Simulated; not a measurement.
# Calculated records

```
! title: YAlBMo: relaxing a made-up structure
! method: DFT, PBE, plane-wave PAW, default files, scalar-relativistic, no spin, cell and ions relaxed at zero pressure (and 1 further level or step)
! program: unnamed code
! settings of one run: cutoff 420 eV, 8×8×8 k-mesh, Fermi-Dirac occupations, smearing width 0.05 eV
! cost: 2 runs, 38 s in all on 4 threads of Arm Neoverse V2, shared host (the runs of this entry)
! notes: Bands cross the Fermi level, so it is a metal or semimetal at this level. The electron count is odd, which forces that without spin polarisation or a larger cell. The runs have no spin, and magnetism wasn’t tested.
! space group, relaxed: Amm2
! conventional cell: a = 3.631, b = 3.500, c = 10.358 Å; α = 90.0°, β = 90.0°, γ = 90.0°
! volume per atom: 16.45 Å³ (guess 15.51)
CELL_PARAMETERS angstrom
3.63124 0.00000 0.00000
0.00000 1.74986 5.17924
0.00000 -1.74986 5.17924
ATOMIC_POSITIONS crystal
Mo 0.50000 0.87398 0.87398
Y 0.00000 0.15078 0.15078
Al 0.00000 0.42587 0.42587
B 0.50000 0.53917 0.53917
```

[Logs are printed without paths, hosts, clocks, repeated set-up lines and the standing remarks that a program may print on its own settings, such as how far it seeks lower states.]

[Hosts, paths, dates, database ids (printed as entryN), source tags and the programs' standing remarks are cut or masked in the printed files.]
